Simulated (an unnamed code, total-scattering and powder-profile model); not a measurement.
## Fe2Co3O2: G(r) from the structure

Space group R-3m (no. 166), a = 4.9526 Å, c = 10.9324 Å.

```csv
site,atom,x,y,z
9d,Co,1/3,1/6,1/6
3b,Fe,1/3,2/3,1/6
3a,Fe,0,0,0
6c,O,1/3,2/3,0.9422
```

A made-up structure: cell and coordinates come from a PBEsol relaxation of a made-up starting structure.

Simulated PDF in the usual small-box form: Gaussian pair peaks weighted by bi bj/⟨b⟩² (atomic numbers for X-rays), the baseline −4πρ₀r, resolution damping and a Fourier cut at Qmax. Settings: X-ray weights (bi = Z), Uiso Co 0.0079, Fe 0.0095, O 0.0105 Å², Qmax 20 Å⁻¹, Qdamp 0.02 Å⁻¹, Qbroad 0 Å⁻¹, δ₂ 1 Å², r up to 20.0 Å.

Predict G(r) up to 20 Å.

| maximum (Å) | G (Å⁻²) | heaviest pairs near it |
| --- | --- | --- |
| 1.84 | -0.6 | Co–O 1.860 Å, 2 per Co on average |
| 2.43 | 6.8 | Co–Co 2.476 Å, 4 per Co on average; Co–Fe 2.316 to 2.476 Å, 4 per Co on average |
| 3.43 | -0.4 | Fe–Fe 3.391 Å, 6 per Fe on average; Co–O 3.486 Å, 4 per Co on average |
| 4.23 | 3.0 | Co–Fe 4.199 to 4.289 Å, 6 per Co on average; Co–Co 4.289 Å, 4 per Co on average |

Weights bi bj/⟨b⟩² an atom pair: Co–Co 1.61, Co–Fe 1.55, Co–O 0.48, Fe–Fe 1.49, Fe–O 0.46, O–O 0.14.

Further pairs under 3.3 Å, not among the heaviest above: Fe–O 2.454 Å, 1 per Fe; Fe–O 2.928 Å, 3 per Fe; Fe–O 3.012 Å, 1 per Fe; Fe–O 3.097 Å, 3 per Fe; O–O 3.126 Å, 3 per O.

Maxima of clear prominence from the shortest distance on, r in Å (G in Å⁻²): 1.84 (-0.6), 2.43 (6.8), 3.43 (-0.4), 4.23 (3.0), 5.28 (3.2), 6.44 (2.8), 7.32 (2.8), 8.86 (4.3), 9.42 (0.6), 10.09 (0.2), 10.58 (4.2), 11.28 (1.1), 11.87 (1.6), 12.70 (4.9), 13.15 (0.5), 14.13 (4.8), 14.85 (1.8), 15.44 (5.2), 16.42 (2.6), 17.00 (2.2), 17.64 (2.7), 18.66 (4.9), 19.64 (-1.3).

r (Å), G (Å⁻²) and a bar:
```
     0.90      -1.02 #########
     1.10      -1.23 #########
     1.20      -1.36 ########
     1.40      -1.56 ########
     1.50      -1.69 #######
     1.70      -1.31 ########
     1.80      -0.71 ##########
     2.00      -1.38 ########
     2.20       0.36 #############
     2.30       3.83 ########################
     2.50       5.79 ##############################
     2.60       1.86 ##################
     2.80      -2.42 #####
     3.00      -1.78 #######
     3.10      -1.94 ######
     3.30      -1.10 #########
     3.40      -0.43 ###########
     3.60      -2.19 ######
     3.70      -2.51 #####
     3.90       1.41 #################
     4.10       1.82 ##################
     4.20       2.87 #####################
     4.40      -0.21 ############
     4.50      -1.10 #########
     4.70      -0.41 ###########
     4.80      -0.56 ###########
     5.00       1.09 ################
     5.20       2.60 ####################
     5.30       3.20 ######################
     5.50      -0.54 ###########
     5.60      -2.25 #####
     5.80      -3.39 ##
     6.00      -1.40 ########
     6.10      -1.27 ########
     6.30       1.57 #################
     6.40       2.67 ####################
     6.60       1.14 ################
     6.70      -0.69 ##########
     6.90      -1.38 ########
     7.10      -0.18 ############
     7.20       1.57 #################
     7.40       2.01 ##################
     7.50      -0.47 ###########
     7.70      -2.78 ####
     7.90      -1.00 #########
     8.00      -1.32 ########
     8.20       0.18 #############
     8.30       0.47 ##############
     8.50       1.80 ##################
     8.60       1.49 #################
     8.80       3.84 ########################
     9.00       1.08 ################
     9.10      -1.59 #######
     9.30      -0.41 ###########
     9.40       0.51 ##############
     9.60      -1.75 #######
     9.70      -3.84 #
     9.90      -2.93 ###
    10.10       0.18 #############
    10.20      -0.55 ###########
    10.40       1.25 ################
    10.50       3.58 #######################
    10.70       3.19 ######################
    10.90       0.32 #############
    11.00      -1.56 ########
    11.20       0.00 ############
    11.30       1.01 ###############
    11.50      -4.05 
    11.60      -3.79 #
    11.80       1.14 ################
```

Measured cost: 3.2 min on 4 threads of Arm Neoverse V2, shared host (unnamed code, cell relaxation, PBEsol, spin-polarised, Fe2Co3O2, 7 atoms, k-mesh 8×8×8, cutoff 420 eV).

[Logs are printed without paths, hosts, clocks, repeated set-up lines and the standing remarks that a program may print on its own settings, such as how far it seeks lower states.]

[A formula made up here can match a known compound.]
